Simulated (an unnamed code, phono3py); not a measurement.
# Scattering channels in Sr3Y (hypothetical, Fm-3m), one at a time

Aim: with force constants in hand, see how mesh, solver, isotopes and boundaries change the conductivity of Sr3Y (hypothetical). The crystal structure is hypothetical: it was made by swapping elements on a known structure type.

Program: the unnamed code and phono3py 4.10.0. Level of theory: DFT r2SCAN, scalar-relativistic, plane waves, PAW; PAW set soft_1, in the first sound run; inputs show where later runs differ. Results are calculated unless marked as measured.

Most raw output is cut from this account.

### Step 1. The structure

Symmetry: Fm-3m, No. 225, cubic system. The conventional cell has a = 9.077 Å, b = 9.077 Å, c = 9.077 Å, α = 90.00°, β = 90.00°, γ = 90.00°. Nearest to Sr lie 4 Sr at 3.93 Å and 4 Y at 3.93 Å. Sr has 8 Sr at 3.93 Å nearest. Y has 8 Sr at 3.93 Å nearest. Farther neighbours are not listed.

### Step 2. Where the constants come from

The input, input.yaml:

```yaml
crystal:
  lattice:
    - [0.0, 4.5384873077, 4.5384873077]
    - [4.5384873077, 0.0, 4.5384873077]
    - [4.5384873077, 4.5384873077, 0.0]
  atoms:
    - { symbol: Sr, position: [0.25, 0.25, 0.25] }
    - { symbol: Sr, position: [0.5, 0.5, 0.5] }
    - { symbol: Sr, position: [0.75, 0.75, 0.75] }
    - { symbol: "Y", position: [0.0, 0.0, 0.0] }
kpoints:
  mp_grid: { grid: [8, 8, 8] }
hamiltonian:
  xc: r2scan
  pseudopotentials: { kind: paw, paw: { folder: soft_1 } }
scf:
  occupations: { method: methfessel_paxton, width: 0.2 }
  lower_state_search: "off"
output:
  eigenvalues: true
phonons:
  method: fd
  supercell: [2, 2, 2]
  temperatures: { t_max: 1000, t_step: 50 }
  qpath:
    path:
      - [[0.0, 0.0, 0.0], [0.5, 0.0, 0.5], [0.5, 0.25, 0.75], [0.375, 0.375, 0.75], [0.0, 0.0, 0.0], [0.5, 0.5, 0.5], [0.625, 0.25, 0.625], [0.5, 0.25, 0.75], [0.5, 0.5, 0.5], [0.375, 0.375, 0.75]]
      - [[0.625, 0.25, 0.625], [0.5, 0.0, 0.5]]
    npoints: 10
  third_order: { supercell: [2, 2, 2], pair_cutoff: 4.688 }
  lattice_thermal_conductivity:
    qmesh: [9, 9, 9]
    temperatures: [100.0, 150.0, 200.0, 300.0, 400.0, 500.0, 600.0, 800.0]
    isotope_mass_variance: [{ species: Sr, variance: 6.1e-05 }, { species: "Y", variance: 0.0 }]
  dielectric: false
```

Started as:

```console
$ dft run input.yaml --threads 18 --pin off --max-ram 92160MiB --backend cuda --events-out ev --progress --plain --runs-dir out --max-vram 78GiB
```

The job ended after 6.2 min (1 × NVIDIA GB200 with 18 threads of Arm Neoverse V2, shared host; peak memory 5.5 GiB).

This step gave:

```
highest frequency            : 117.3 cm⁻¹
κ at 300 K (relaxation time) : 3.449 W/m/K
κ at 300 K (full solution)   : 3.747 W/m/K
dipole term                  : none
third-order blocks           : 460
```

### Step 3. Relaxation-time solution

The base run: each mode relaxes on its own with natural isotopes, and rates are split into normal and umklapp parts.

This step: DFT r2SCAN, scalar-relativistic, plane waves, PAW; PAW set soft_1; phono3py on the unnamed code's force constants (phono3py 4.10.0).

The input, phono3py.yaml:

```yaml
phono3py:
  version: "4.10.0"
  frequency_unit_conversion_factor: 15.633302
  symmetry_tolerance: 1.00000e-05

physical_unit:
  atomic_mass: "AMU"
  length: "angstrom"

space_group:
  type: "Fm-3m"
  number: 225
  Hall_symbol: "-F 4 2 3"

primitive_matrix:
- [  1.000000000000000,  0.000000000000000,  0.000000000000000 ]
- [  0.000000000000000,  1.000000000000000,  0.000000000000000 ]
- [  0.000000000000000,  0.000000000000000,  1.000000000000000 ]

supercell_matrix:
- [   2,   0,   0 ]
- [   0,   2,   0 ]
- [   0,   0,   2 ]

# [primitive_cell block left out]
unit_cell:
  lattice:
  - [     0.000000000000000,     4.538487307700000,     4.538487307700000 ] # a
  - [     4.538487307700000,     0.000000000000000,     4.538487307700000 ] # b
  - [     4.538487307700000,     4.538487307700000,     0.000000000000000 ] # c
  points:
  - symbol: Sr # 1
    coordinates: [  0.250000000000000,  0.250000000000000,  0.250000000000000 ]
    mass: 87.620000
    reduced_to: 1
  - symbol: Sr # 2
    coordinates: [  0.500000000000000,  0.500000000000000,  0.500000000000000 ]
    mass: 87.620000
    reduced_to: 2
  - symbol: Sr # 3
    coordinates: [  0.750000000000000,  0.750000000000000,  0.750000000000000 ]
    mass: 87.620000
    reduced_to: 3
  - symbol: Y # 4
    coordinates: [  0.000000000000000,  0.000000000000000,  0.000000000000000 ]
    mass: 88.905838
    reduced_to: 4

# [supercell block left out]
phonon_supercell_matrix:
- [   2,   0,   0 ]
- [   0,   2,   0 ]
- [   0,   0,   2 ]

# [phonon_primitive_cell block left out]
# [phonon_supercell block left out]
```

Started as:

```console
$ phono3py phono3py.yaml --mesh 9 9 9 --br --isotope --nu --ts 100 150 200 300 400 500 600 800
```

The job ended after 1.3 s (8 threads; peak memory 0.07 GiB; 4.4 s of CPU time).

This step gave:

```
κ at 300 K                                       : 3.137 W/m/K
κ xx, yy, zz at 300 K                            : 3.137, 3.137, 3.137 W/m/K
normal share of three-phonon scattering at 300 K : 0.473
```

W/m/K. Kappa, by row:

```csv
T (K),xx,yy,zz,yz,xz,xy
100,9.01,9.01,9.01,0,0,0
150,6.156,6.156,6.156,0,0,0
200,4.665,4.665,4.665,0,0,0
300,3.137,3.137,3.137,0,0,0
400,2.361,2.361,2.361,0,0,0
500,1.893,1.893,1.893,0,0,0
600,1.579,1.579,1.579,0,0,0
800,1.186,1.186,1.186,0,0,0
```

Table of lattice thermal conductivity, xx by temperature:

```csv
temperature (K),"lattice thermal conductivity, xx (W/m/K)"
100,9.01
150,6.16
200,4.67
300,3.14
400,2.36
500,1.89
600,1.58
800,1.19
```

Mean scattering rate at 300 K against frequency:

```csv
frequency (THz),normal (1/ps),umklapp (1/ps)
0.07,-,-
0.22,-,-
0.37,0.0303,0.00332
0.51,-,-
0.66,0.0477,0.0193
0.81,0.0551,0.0301
0.95,0.0653,0.0401
1.10,0.065,0.0594
1.25,0.0608,0.0936
1.39,0.0637,0.0946
1.54,0.064,0.0793
1.69,0.0722,0.0685
1.83,0.0713,0.0668
1.98,0.0623,0.0796
2.13,0.0499,0.0572
2.27,0.0421,0.0417
2.42,0.0708,0.0432
2.57,0.07,0.0859
2.71,0.0955,0.111
2.86,0.0986,0.149
3.01,0.0673,0.0837
3.15,0.0848,0.107
3.30,0.0886,0.138
3.45,0.155,0.121
```

The base value at 300 K is 3.14 W/(m K).

The lattice thermal conductivity, xx is 3.14 W/m/K at 300 K, going as T^-1.0 above 200 K.

### Step 4. Two programs, one set of constants

This step: DFT r2SCAN, scalar-relativistic, plane waves, PAW; PAW set soft_1 (unnamed code).

The unnamed code's figure includes its coherence part. Comparison, by row:

```csv
T (K),unnamed-code RTA (W/m/K),phono3py RTA (W/m/K),difference (%)
100,9.732,9.01,-7.42
150,6.66,6.156,-7.57
200,5.069,4.665,-7.97
300,3.449,3.137,-9.05
400,2.633,2.361,-10.33
500,2.142,1.893,-11.62
600,1.814,1.579,-12.95
800,1.405,1.186,-15.59
```

### Step 5. Without isotopes, third order supercell 2×2×2, supercell 2×2×2

Leaving out the isotope term shows how much the natural mass disorder scatters.

This step: DFT r2SCAN, scalar-relativistic, plane waves, PAW; PAW set soft_1; phono3py on the unnamed code's force constants (phono3py 4.10.0).

phono3py.yaml is that of step 3.

Started as:

```console
$ phono3py phono3py.yaml --mesh 9 9 9 --br --ts 100 150 200 300 400 500 600 800
```

The job ended after 1.1 s (8 threads; peak memory 0.07 GiB).

Numbers from this step:

```
κ at 300 K            : 3.16 W/m/K
κ xx, yy, zz at 300 K : 3.16, 3.16, 3.16 W/m/K
```

W/m/K. Kappa, by row:

```csv
T (K),xx,yy,zz,yz,xz,xy
100,9.182,9.182,9.182,0,0,0
150,6.24,6.24,6.24,0,0,0
200,4.714,4.714,4.714,0,0,0
300,3.16,3.16,3.16,0,0,0
400,2.374,2.374,2.374,0,0,0
500,1.901,1.901,1.901,0,0,0
600,1.585,1.585,1.585,0,0,0
800,1.189,1.189,1.189,0,0,0
```

κ at 300 K goes from 3.14 in the base run to 3.16 W/(m K).

### Step 6. Another q-mesh, third order supercell 2×2×2, supercell 2×2×2

The q-mesh of the transport sums changes, with the same scattering terms.

phono3py.yaml is that of step 5.

Started as:

```console
$ phono3py phono3py.yaml --mesh 3 3 3 --br --isotope --ts 100 300 600
```

Run time: 0.59 s. Hardware: 8 threads; peak memory 0.07 GiB.

This step gave:

```
κ at 300 K            : 4.139 W/m/K
κ xx, yy, zz at 300 K : 4.139, 4.139, 4.139 W/m/K
```

W/m/K. Kappa, by row:

```csv
T (K),xx,yy,zz,yz,xz,xy
100,11.15,11.15,11.15,0,0,0
300,4.139,4.139,4.139,0,0,0
600,2.109,2.109,2.109,0,0,0
```

This mesh is too coarse for the transport sums: κ at 300 K comes out at 4.14 against 3.14 W/(m K) in the base run.

### Step 7. Another q-mesh, third order supercell 2×2×2, supercell 2×2×2 (run 2)

phono3py.yaml is that of step 6.

Started as:

```console
$ phono3py phono3py.yaml --mesh 5 5 5 --br --isotope --ts 100 300 600
```

The job ended after 0.61 s (8 threads; peak memory 0.07 GiB; 0.74 s of CPU time).

W/m/K. Kappa, by row:

```csv
T (K),xx,yy,zz,yz,xz,xy
100,8.96,8.96,8.96,0,0,0
300,3.128,3.128,3.128,0,0,0
600,1.574,1.574,1.574,0,0,0
```

κ at 300 K goes from 3.14 in the base run to 3.13 W/(m K).

### Step 8. Another q-mesh, third order supercell 2×2×2, supercell 2×2×2 (run 3)

phono3py.yaml is that of step 7.

Started as:

```console
$ phono3py phono3py.yaml --mesh 7 7 7 --br --isotope --ts 100 300 600
```

The job ended after 0.75 s (8 threads; peak memory 0.07 GiB).

κ at 300 K goes from 3.14 in the base run to 3.05 W/(m K).

### Step 9. Another q-mesh, third order supercell 2×2×2, supercell 2×2×2 (run 4)

phono3py.yaml is that of step 8.

Started as:

```console
$ phono3py phono3py.yaml --mesh 11 11 11 --br --isotope --ts 100 300 600
```

Run time: 2.4 s. Hardware: 8 threads; peak memory 0.08 GiB.

κ at 300 K goes from 3.14 in the base run to 3.22 W/(m K).

### Step 10. Another q-mesh, third order supercell 2×2×2, supercell 2×2×2 (run 5)

phono3py.yaml is that of step 9.

Started as:

```console
$ phono3py phono3py.yaml --mesh 13 13 13 --br --isotope --ts 100 300 600
```

It took 5.3 s on 8 threads; peak memory 0.08 GiB.

κ at 300 K goes from 3.14 in the base run to 3.35 W/(m K).

### Step 11. Another q-mesh, third order supercell 2×2×2, supercell 2×2×2 (run 6)

phono3py.yaml is that of step 10.

Started as:

```console
$ phono3py phono3py.yaml --mesh 17 17 17 --br --isotope --ts 100 300 600
```

It took 21 s on 8 threads; peak memory 0.1 GiB.

W/m/K. Kappa, by row:

```csv
T (K),xx,yy,zz,yz,xz,xy
100,10.01,10.01,10.01,0,0,0
300,3.466,3.466,3.466,0,0,0
600,1.743,1.743,1.743,0,0,0
```

κ at 300 K goes from 3.14 in the base run to 3.47 W/(m K).

### Step 12. Another q-mesh, third order supercell 2×2×2, supercell 2×2×2 (run 7)

phono3py.yaml is that of step 11.

Started as:

```console
$ phono3py phono3py.yaml --mesh 23 23 23 --br --isotope --ts 100 300 600
```

The job ended after 1.9 min (8 threads; peak memory 0.15 GiB; 12 min of CPU time).

W/m/K. Kappa, by row:

```csv
T (K),xx,yy,zz,yz,xz,xy
100,10.08,10.08,10.08,0,0,0
300,3.489,3.489,3.489,0,0,0
600,1.754,1.754,1.754,0,0,0
```

κ at 300 K goes from 3.14 in the base run to 3.49 W/(m K).

### Step 13. Mesh convergence

This step: DFT r2SCAN, scalar-relativistic, plane waves, PAW; PAW set soft_1 (phono3py 4.10.0).

Series, by row:

```csv
mesh points along each axis,kappa at 100 K (W/m/K),kappa at 300 K (W/m/K),kappa at 600 K (W/m/K),seconds
3,11.15,4.139,2.109,0.59
5,8.96,3.128,1.574,0.61
7,8.705,3.046,1.534,0.75
9,9.01,3.137,1.579,1.23
11,9.281,3.222,1.621,2.44
13,9.658,3.348,1.684,5.29
17,10.01,3.466,1.743,21.12
23,10.08,3.489,1.754,115.4
```

### Step 14. Boundary scattering, third order supercell 2×2×2, supercell 2×2×2

A boundary term v/L is added to each rate, a simple model of grains or a thin sample.

This step: DFT r2SCAN, scalar-relativistic, plane waves, PAW; PAW set soft_1; phono3py on the unnamed code's force constants (phono3py 4.10.0).

phono3py.yaml is that of step 12.

Started as:

```console
$ phono3py phono3py.yaml --mesh 9 9 9 --br --isotope --boundary-mfp 10 --ts 100 150 200 300 400 500 600 800
```

Run time: 1.4 s. Hardware: 8 threads; peak memory 0.07 GiB.

Numbers from this step:

```
κ at 300 K            : 3.13 W/m/K
κ xx, yy, zz at 300 K : 3.13, 3.13, 3.13 W/m/K
```

W/m/K. Kappa, by row:

```csv
T (K),xx,yy,zz,yz,xz,xy
100,8.945,8.945,8.945,0,0,0
150,6.128,6.128,6.128,0,0,0
200,4.649,4.649,4.649,0,0,0
300,3.13,3.13,3.13,0,0,0
400,2.357,2.357,2.357,0,0,0
500,1.89,1.89,1.89,0,0,0
600,1.577,1.577,1.577,0,0,0
800,1.185,1.185,1.185,0,0,0
```

κ at 300 K goes from 3.14 in the base run to 3.13 W/(m K).

### Step 15. Boundary scattering, third order supercell 2×2×2, supercell 2×2×2 (run 2)

phono3py.yaml is that of step 14.

Started as:

```console
$ phono3py phono3py.yaml --mesh 9 9 9 --br --isotope --boundary-mfp 100 --ts 100 150 200 300 400 500 600 800
```

Run time: 1.4 s. Hardware: 8 threads; peak memory 0.07 GiB.

Numbers from this step:

```yaml
kappa_at_300_k: 3.136 W/m/K
kappa_xx_yy_zz_at_300_k: 3.136, 3.136, 3.136 W/m/K
```

W/m/K. Kappa, by row:

```csv
T (K),xx,yy,zz,yz,xz,xy
100,9.004,9.004,9.004,0,0,0
150,6.153,6.153,6.153,0,0,0
200,4.663,4.663,4.663,0,0,0
300,3.136,3.136,3.136,0,0,0
400,2.361,2.361,2.361,0,0,0
500,1.892,1.892,1.892,0,0,0
600,1.579,1.579,1.579,0,0,0
800,1.186,1.186,1.186,0,0,0
```

κ at 300 K goes from 3.14 in the base run to 3.14 W/(m K).

### Step 16. Direct solution of the linearised equation, third order supercell 2×2×2, supercell 2×2×2

Solving the linearised equation directly keeps the heat that normal processes pass on between modes; it is dearer, so the mesh may be smaller.

phono3py.yaml is that of step 15.

Started as:

```console
$ phono3py phono3py.yaml --mesh 9 9 9 --lbte --isotope --ts 100 300 600
```

Elapsed: 11 s, on 8 threads; peak memory 0.14 GiB; 15 s of CPU time.

Numbers from this step:

```yaml
kappa_at_300_k: 3.456 W/m/K
kappa_xx_yy_zz_at_300_k: 3.456, 3.456, 3.456 W/m/K
```

W/m/K. Kappa, by row:

```csv
T (K),xx,yy,zz,yz,xz,xy,RTA mean
100,9.9,9.9,9.9,0,0,0,9.01
300,3.456,3.456,3.456,0,0,0,3.137
600,1.741,1.741,1.741,0,0,0,1.579
```

κ at 300 K goes from 3.14 in the base run to 3.46 W/(m K).

### Step 17. Adding coherences, third order supercell 2×2×2, supercell 2×2×2

Close branches can carry heat by tunnelling between them, which the particle picture leaves out.

phono3py.yaml is that of step 16.

Started as:

```console
$ phono3py phono3py.yaml --mesh 9 9 9 --br --isotope --tt smm19 --ts 100 150 200 300 400 500 600 800
```

The job ended after 1.3 s (8 threads; peak memory 0.07 GiB).

Numbers from this step:

- κ at 300 K: 3.342 W/m/K
- κ xx, yy, zz at 300 K: 3.342, 3.342, 3.342 W/m/K

W/m/K. Kappa, by row:

```csv
T (K),xx,yy,zz,yz,xz,xy,intra mean,inter mean
100,9.396,9.396,9.396,0,0,0,9.01,0.3856
150,6.441,6.441,6.441,0,0,0,6.156,0.2851
200,4.906,4.906,4.906,0,0,0,4.665,0.2414
300,3.342,3.342,3.342,0,0,0,3.137,0.205
400,2.552,2.552,2.552,0,0,0,2.361,0.1913
500,2.078,2.078,2.078,0,0,0,1.893,0.185
600,1.761,1.761,1.761,0,0,0,1.579,0.1818
800,1.365,1.365,1.365,0,0,0,1.186,0.1787
```

κ at 300 K goes from 3.14 in the base run to 3.34 W/(m K).

### Step 18. Gaussian smearing, third order supercell 2×2×2, supercell 2×2×2

A Gaussian replaces the tetrahedron method for energy conservation; its width must match the mesh.

phono3py.yaml is that of step 17.

Started as:

```console
$ phono3py phono3py.yaml --mesh 9 9 9 --br --isotope --sigma 0.2 --ts 100 300 600
```

Run time: 0.97 s. Hardware: 8 threads; peak memory 0.07 GiB; 3.1 s of CPU time.

Numbers from this step:

* κ at 300 K: 2.852 W/m/K
* κ xx, yy, zz at 300 K: 2.852, 2.852, 2.852 W/m/K

W/m/K. Kappa, by row:

```csv
T (K),xx,yy,zz,yz,xz,xy
100,8.259,8.259,8.259,0,0,0
300,2.852,2.852,2.852,0,0,0
600,1.433,1.433,1.433,0,0,0
```

With a width of 0.2 THz κ at 300 K is 2.85 W/(m K), -9.1 % from the tetrahedron value.

For the κ at 300 K, step 3 gave 3.14 W/m/K; this run, with delta function Gaussian and sigma 0.2 THz, gives 2.85 W/m/K (-9 %).

### Step 19. Gaussian smearing, third order supercell 2×2×2, supercell 2×2×2 (run 2)

phono3py.yaml is that of step 18.

Started as:

```console
$ phono3py phono3py.yaml --mesh 9 9 9 --br --isotope --sigma 0.4 --ts 100 300 600
```

It took 0.99 s on 8 threads; peak memory 0.07 GiB; 3.2 s of CPU time.

Numbers from this step:

```yaml
kappa_at_300_k: 2.678 W/m/K
kappa_xx_yy_zz_at_300_k: 2.678, 2.678, 2.678 W/m/K
```

W/m/K. Kappa, by row:

```csv
T (K),xx,yy,zz,yz,xz,xy
100,7.827,7.827,7.827,0,0,0
300,2.678,2.678,2.678,0,0,0
600,1.344,1.344,1.344,0,0,0
```

With a width of 0.4 THz κ at 300 K is 2.68 W/(m K), -14.6 % from the tetrahedron value; a width this large blurs energy conservation.

For the κ at 300 K, step 18 gave 2.85 W/m/K; this run, with sigma 0.4 THz, gives 2.68 W/m/K (-6 %).

### Step 20. Two-phonon phase space, third order supercell 2×2×2, supercell 2×2×2

The two-phonon density of states counts the channels open to a mode, without matrix elements.

phono3py.yaml is that of step 19.

Started as:

```console
$ phono3py phono3py.yaml --mesh 13 13 13 --jdos --gp 0 --num-freq-points 80
```

Run time: 0.64 s. Hardware: 8 threads; peak memory 0.08 GiB.

Table of joint density of states at Gamma by frequency; read off at these points:

```csv
frequency (THz),absorption class (1/THz),decay class (1/THz)
0.00,0,0
0.27,96.2,0.00834
0.45,79.3,0.0234
0.72,80.2,0.0926
0.98,63.4,0.209
1.25,55.5,0.361
1.43,53.6,0.489
1.70,47.9,0.774
1.97,30.1,1.21
2.24,8.95,2.21
2.42,5.32,6.03
2.68,1.75,13.2
2.95,0.811,15.6
3.13,0.405,16.1
3.40,0.0218,22.4
3.67,0,30.6
3.94,0,40.5
4.12,0,43.2
4.38,0,46.9
4.65,0,65.1
4.83,0,51.2
5.10,0,47.1
5.37,0,42.7
5.64,0,39.7
5.82,0,37.6
6.08,0,27.9
6.35,0,23.1
6.62,0,5.74
6.80,0,2.22
7.07,0,0
```

The joint density of states at Gamma (absorption class) has its highest peak at 0.27 THz.

### Step 21. A changed mass, third order supercell 2×2×2, supercell 2×2×2

Changing one mass at fixed force constants separates the effect of mass from that of bonding.

phono3py.yaml is that of step 20.

Started as:

```console
$ phono3py phono3py.yaml --mesh 9 9 9 --br --mass 175.240 175.240 175.240 88.906 --ts 100 300 600
```

Elapsed: 1.1 s, on 8 threads; peak memory 0.07 GiB.

Numbers from this step:

* κ at 300 K: 1.405 W/m/K
* κ xx, yy, zz at 300 K: 1.405, 1.405, 1.405 W/m/K

W/m/K. Kappa, by row:

```csv
T (K),xx,yy,zz,yz,xz,xy
100,4.223,4.223,4.223,0,0,0
300,1.405,1.405,1.405,0,0,0
600,0.7027,0.7027,0.7027,0,0,0
```

Without isotope scattering in either run, κ at 300 K goes from 3.16 to 1.41 W/(m K).

### Step 22. Mass disorder, third order supercell 2×2×2, supercell 2×2×2

A typed mass variance takes the place of the natural one on the sites of one element, as a model of more or less disorder.

phono3py.yaml is that of step 21.

Started as:

```console
$ phono3py phono3py.yaml --mesh 9 9 9 --br --isotope --mv 0.03 0.03 0.03 0 --ts 100 150 200 300 400 500 600 800
```

Run time: 1.4 s. Hardware: 8 threads; peak memory 0.07 GiB.

Numbers from this step:

```
κ at 300 K            : 1.285 W/m/K
κ xx, yy, zz at 300 K : 1.285, 1.285, 1.285 W/m/K
```

W/m/K. Kappa, by row:

```csv
T (K),xx,yy,zz,yz,xz,xy
100,2.392,2.392,2.392,0,0,0
150,1.909,1.909,1.909,0,0,0
200,1.624,1.624,1.624,0,0,0
300,1.285,1.285,1.285,0,0,0
400,1.081,1.081,1.081,0,0,0
500,0.9406,0.9406,0.9406,0,0,0
600,0.8369,0.8369,0.8369,0,0,0
800,0.6913,0.6913,0.6913,0,0,0
```

κ at 300 K goes from 3.14 in the base run to 1.28 W/(m K).

### Step 23. An input with a fault, third order supercell 2×2×2, supercell 2×2×2

This input was changed on purpose, to see how the program answers.

phono3py.yaml is that of step 22.

Started as:

```console
$ phono3py phono3py.yaml --mesh 5 5 5 --br --isotope --mv 1e-4 1e-4 1e-4 1e-4 1e-4 --ts 300
```

It took 0.63 s on 8 threads; peak memory 0.07 GiB.

The run ended with an error.

The program's message: “ValueError: mass_variances must have shape (num_band / 3,)”

The fault put into the input: one mass variance too many.

### Step 24. Summary of results

| Quantity | Value |
| --- | --- |
| κ at 300 K, RTA, natural isotopes, mesh 9×9×9 | 3.14 W/m/K |
| κ at 300 K, RTA, pure, mesh 9×9×9 | 3.16 W/m/K |
| κ at 300 K, LBTE, mesh 9×9×9 | 3.46 W/m/K |
| κ at 300 K, with coherences, mesh 9×9×9 | 3.34 W/m/K |

In words: On these constants κ of Sr3Y (hypothetical) at 300 K is 3.14 W/(m K) in the base run, by relaxation time; smearing and coherences move that between 2.68 and 3.34. The full solution gives 3.46 W/(m K) (phono3py, mesh 9×9×9). On the same constants and mesh the unnamed code's figure, which includes its coherence part, and phono3py's, which doesn't, differ by up to 16 %; with phono3py's own coherence part added, which is defined differently, the largest difference is 3.5 %. The last step of the mesh series (17 to 23) moves κ at 300 K by +0.7 %, while the coarsest mesh gives 119 % of the densest value. Normal processes make 47 % of the three-phonon scattering at 300 K, weighting modes by their heat capacity. A boundary length of 10 µm leaves 100 % of κ at 300 K. A boundary length of 100 µm leaves 100 % of κ at 300 K. Scaling the mass of Sr by 2 at fixed force constants, a model exercise, multiplies the isotope-free κ by 0.445. A mass variance of 0.03 on the Sr sites leaves 41 % of the base value. For this metal the figures are the lattice part alone, without phonon–electron scattering. The PAW files were made for PBE and are used here under another functional, for which the program regenerates the frozen cores.

[Logs are printed without paths, hosts, clocks, repeated set-up lines and the standing remarks that a program may print on its own settings, such as how far it seeks lower states.]

[Hosts, paths, dates, database ids (printed as entryN), source tags and the programs' standing remarks are cut or masked in the printed files.]

[A step with changed settings may run another functional than the one named; its input shows which.]

[Pressures of single members of a volume series are the stress at the run's cutoff; with an incomplete basis they can lie off −dE/dV of the same runs, and they are not shown converged.]
